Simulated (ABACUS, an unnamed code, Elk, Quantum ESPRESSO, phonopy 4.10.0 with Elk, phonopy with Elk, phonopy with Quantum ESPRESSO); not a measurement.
# SbP (Fm-3m): frozen phonons in the unit cell, part 2 of 2

Wanted: relaxed cell and Γ modes of SbP (Fm-3m), from more than one program.

Quantum ESPRESSO 7.5; DFT LDA, plane waves, GBRV ultrasoft pseudopotentials (first level; the others are named where they enter).

So far. Step 6 (Force constants by phonopy, Quantum ESPRESSO LDA (own …): The lowest optical mode at Γ is imaginary, 161i cm⁻¹. Step 7 (Forces on displaced atoms, Elk LDA): The largest force component is 0.045 eV/Å.

The structure was built from a prototype and need not be the compound's stable phase.

## Step 8: From forces to phonons, Elk LDA

Level of this step: DFT LDA, all-electron LAPW, scalar-relativistic valence (phonopy 4.10.0 with Elk).

Input file phonons.py:

```python
import numpy as np
import phonopy

ph = phonopy.load('phonopy_disp.yaml', produce_fc=False, is_nac=False)
f = np.load('forces.npy')
ph.forces = f - f.mean(axis=1, keepdims=True)
ph.produce_force_constants()
ph.symmetrize_force_constants()
ph.run_qpoints([[0, 0, 0]])
print('THz', np.round(ph.qpoints.frequencies[0], 3))
ph.set_irreps([0, 0, 0], degeneracy_tolerance=0.05)
ph.show_irreps()
```

On the command line:

```sh
> python phonons.py
```

Log:

```text
THz [-4.55 -4.55 -4.55 -0.   -0.   -0.  ]

-------------------------------
  Irreducible representations
-------------------------------
q-point: [0. 0. 0.]
Point group: m-3m
Point group at q-point: m-3m

Original rotation matrices:

     1         2         3         4         5         6
 --------  --------  --------  --------  --------  --------
  1  0  0  -1  0  0   1  1  1  -1 -1 -1   0  1  0   0 -1  0
  0  1  0   0 -1  0   0  0 -1   0  0  1   1  0  0  -1  0  0
  0  0  1   0  0 -1  -1  0  0   1  0  0  -1 -1 -1   1  1  1

     7         8         9        10        11        12
 --------  --------  --------  --------  --------  --------
  0  0 -1   0  0  1  -1 -1 -1   1  1  1   0 -1  0   0  1  0
  1  1  1  -1 -1 -1   0  0  1   0  0 -1  -1  0  0   1  0  0
  0 -1  0   0  1  0   0  1  0   0 -1  0   0  0 -1   0  0  1

    13        14        15        16        17        18
 --------  --------  --------  --------  --------  --------
  0  0  1   0  0 -1  -1  0  0   1  0  0   0  0  1   0  0 -1
 -1 -1 -1   1  1  1   0 -1  0   0  1  0   1  0  0  -1  0  0
  1  0  0  -1  0  0   1  1  1  -1 -1 -1   0  1  0   0 -1  0

    19        20        21        22        23        24
 --------  --------  --------  --------  --------  --------
 -1  0  0   1  0  0  -1 -1 -1   1  1  1   0 -1  0   0  1  0
  1  1  1  -1 -1 -1   0  1  0   0 -1  0   0  0 -1   0  0  1
  0  0 -1   0  0  1   1  0  0  -1  0  0   1  1  1  -1 -1 -1

    25        26        27        28        29        30
 --------  --------  --------  --------  --------  --------
  0  1  0   0 -1  0   0  0 -1   0  0  1   1  0  0  -1  0  0
 -1 -1 -1   1  1  1   0 -1  0   0  1  0   0  0  1   0  0 -1
  0  0  1   0  0 -1  -1  0  0   1  0  0  -1 -1 -1   1  1  1

    31        32        33        34        35        36
 --------  --------  --------  --------  --------  --------
  1  1  1  -1 -1 -1   0  1  0   0 -1  0   0  0 -1   0  0  1
[...]
37        38        39        40        41        42
 --------  --------  --------  --------  --------  --------
[...]
43        44        45        46        47        48
 --------  --------  --------  --------  --------  --------
[...]
Transformation matrix:

 0.000  0.500  0.500
 0.500  0.000  0.500
 0.500  0.500  0.000

Rotation matrices after transformation matrix:

     E         i        C4        S4       C4^2       sgh
 --------  --------  --------  --------  --------  --------
[...]
C4        S4       C4^2       sgh       C2        sgd
 --------  --------  --------  --------  --------  --------
[...]
C4^2       sgh       C2        sgd       C3        S6
 --------  --------  --------  --------  --------  --------
[...]
C2        sgd       C3        S6        C4        S4
 --------  --------  --------  --------  --------  --------
[...]
C3        S6        C2        sgd       C3        S6
 --------  --------  --------  --------  --------  --------
[...]
C4        S4        C3        S6        C4        S4
 --------  --------  --------  --------  --------  --------
[...]
0  1  0   0 -1  0   0  0  1   0  0 -1   0  0  1   0  0 -1
  1  0  0  -1  0  0   1  0  0  -1  0  0   0 -1  0   0  1  0

    C3        S6        C2        sgd       C3        S6
 --------  --------  --------  --------  --------  --------
  0 -1  0   0  1  0  -1  0  0   1  0  0   0 -1  0   0  1  0
  0  0  1   0  0 -1   0  0  1   0  0 -1   0  0 -1   0  0  1
 -1  0  0   1  0  0   0  1  0   0 -1  0   1  0  0  -1  0  0

    C2        sgd       C3        S6        C4        S4
 --------  --------  --------  --------  --------  --------
 -1  0  0   1  0  0   0  1  0   0 -1  0   1  0  0  -1  0  0
  0  0 -1   0  0  1   0  0 -1   0  0  1   0  0 -1   0  0  1
  0 -1  0   0  1  0  -1  0  0   1  0  0   0  1  0   0 -1  0

Character table:

  1 (  -4.550): T1u
    ( 3,   0.0) ( 3, 180.0) ( 1,   0.0) ( 1, 180.0) ( 1, 180.0) ( 1,   0.0)
    ( 1,   0.0) ( 1, 180.0) ( 1, 180.0) ( 1,   0.0) ( 1, 180.0) ( 1,   0.0)
    ( 1, 180.0) ( 1,   0.0) ( 1, 180.0) ( 1,   0.0) ( 0,   0.0) ( 0,   0.0)
    ( 1, 180.0) ( 1,   0.0) ( 0,   0.0) ( 0,   0.0) ( 1,   0.0) ( 1, 180.0)
    ( 0,   0.0) ( 0,   0.0) ( 1, 180.0) ( 1,   0.0) ( 0,   0.0) ( 0,   0.0)
    ( 1,   0.0) ( 1, 180.0) ( 0,   0.0) ( 0,   0.0) ( 1,   0.0) ( 1, 180.0)
    ( 0,   0.0) ( 0,   0.0) ( 1, 180.0) ( 1,   0.0) ( 0,   0.0) ( 0,   0.0)
    ( 1, 180.0) ( 1,   0.0) ( 0,   0.0) ( 0,   0.0) ( 1,   0.0) ( 1, 180.0)

  4 (  -0.000): T1u
    ( 3,   0.0) ( 3, 180.0) ( 1,   0.0) ( 1, 180.0) ( 1, 180.0) ( 1,   0.0)
    ( 1,   0.0) ( 1, 180.0) ( 1, 180.0) ( 1,   0.0) ( 1, 180.0) ( 1,   0.0)
    ( 1, 180.0) ( 1,   0.0) ( 1, 180.0) ( 1,   0.0) ( 0,   0.0) ( 0,   0.0)
    ( 1, 180.0) ( 1,   0.0) ( 0,   0.0) ( 0,   0.0) ( 1,   0.0) ( 1, 180.0)
    ( 0,   0.0) ( 0,   0.0) ( 1, 180.0) ( 1,   0.0) ( 0,   0.0) ( 0,   0.0)
    ( 1,   0.0) ( 1, 180.0) ( 0,   0.0) ( 0,   0.0) ( 1,   0.0) ( 1, 180.0)
    ( 0,   0.0) ( 0,   0.0) ( 1, 180.0) ( 1,   0.0) ( 0,   0.0) ( 0,   0.0)
    ( 1, 180.0) ( 1,   0.0) ( 0,   0.0) ( 0,   0.0) ( 1,   0.0) ( 1, 180.0)
```

Numbers from this step:

```
highest optical zone-centre mode (no LO-TO term) : -151.8 cm⁻¹
lowest optical zone-centre mode                  : -151.8 cm⁻¹
```

No LO-TO term; unit eigenvectors of the mass-weighted matrix. The modes at Γ (shares of kinetic energy by element, %) (negative means imaginary):

```
mode  frequency (cm⁻¹)  symmetry  Sb %  P %
   1            -151.8       T1u    20   80
   2            -151.8       T1u    20   80
   3            -151.8       T1u    20   80
   4               0.0       T1u    80   20
   5               0.0       T1u    80   20
   6               0.0       T1u    80   20
```

The highest optical mode goes from 161i cm⁻¹ in the first level to 152i cm⁻¹ in the same cell.

## Step 9: Side by side: Quantum ESPRESSO LDA GBRV ultrasoft 40 (own cell) and Elk LDA

Both runs label their modes, so like is set beside like.

Worked out from the results:

* root-mean-square difference: 9.4 cm⁻¹
* largest difference: 9.4 cm⁻¹

Optical modes, paired by symmetry label. Frequencies side by side, by row:

```
q (reciprocal lattice)  mode  Quantum ESPRESSO LDA GBRV ultrasoft 40 (own cell) (cm⁻¹)  Elk LDA (cm⁻¹)
                 0 0 0     1                                                    -161.2          -151.8
                 0 0 0     2                                                    -161.2          -151.8
                 0 0 0     3                                                    -161.2          -151.8
```

The largest difference on the solved modes is 9.4 cm⁻¹, 5.8 % of the first level's largest frequency in size, on a mode that goes from 161i to 152i cm⁻¹.

## Step 10: The ladder

Results are set side by side.

Optical modes at the zone centre, no LO-TO term. Levels:

```
                                            level  volume (Å³/atom)  highest (cm⁻¹)  median (cm⁻¹)  lowest optical (cm⁻¹)  imaginary modes
Quantum ESPRESSO LDA GBRV ultrasoft 40 (own cell)             21.15          -161.2         -161.2                 -161.2                3
                                          Elk LDA             21.15          -151.8         -151.8                 -151.8                3
```

The highest mode spans -161.2 to -151.8 cm⁻¹ over the rows.

## Step 11: Results

```
space group after relaxation                                                       : Fm-3m
highest and lowest optical mode, Quantum ESPRESSO LDA GBRV ultrasoft 40 (own cell) : -161 and -161 cm⁻¹
highest and lowest optical mode, Elk LDA                                           : -152 and -152 cm⁻¹
highest optical zone-centre mode (no LO-TO term) (first level)                     : -161.2 cm⁻¹
```

With Quantum ESPRESSO LDA the optical modes of SbP at the zone centre lie at 161i cm⁻¹, so the structure is a saddle point at this level. In the first level's cell, Elk LDA misses Quantum ESPRESSO LDA GBRV ultrasoft 40 by 5.8 % of its largest frequency in size (root mean square). Elk is the one all-electron program here; Quantum ESPRESSO LDA GBRV ultrasoft 40 (own cell) comes nearest to it, within 5.8 %. Imaginary modes count as negative numbers here; near zero a small change of the force constants moves a frequency far, so these shares overstate differences in soft modes and another measure could rank the levels otherwise. No phonons were obtained from ABACUS LDA. Every level has imaginary modes at the zone centre, so this structure is a saddle point. These are harmonic frequencies at zero temperature: anharmonic shifts and linewidths and thermal expansion are left out. Spin-orbit coupling is left out, which can matter for the heavy elements here. The functional closes or nearly closes the gap here, so the crystal was run with smearing as for a metal, whatever it is in nature. The unnamed code's run uses PAW files made for PBE under another functional. The structure is a hypothetical one, built on a prototype. The electrons are smeared by 0.1 eV in the forces, which acts like an electron temperature; in a metal or semimetal, modes can move by several per cent with it and with the k mesh.

Measured cost of this study's runs, whether or not they are used above (SbP, 2 atoms), all on 2 threads of AMD EPYC 7R13 (Zen 3), shared host:

| program | run | level | k-mesh | cutoff | supercell | wall time |
| --- | --- | --- | --- | --- | --- | --- |
| unnamed code | SCF | LDA | 6×6×6 | 420 eV | – | 0.38 s |

[Host names and launcher messages were left out of these logs when they were recorded.]

[Logs are printed without paths, hosts, clocks, repeated set-up lines and the standing remarks that a program may print on its own settings, such as how far it seeks lower states.]

[Hosts, paths, dates, database ids (printed as entryN), source tags and the programs' standing remarks are cut or masked in the printed files.]
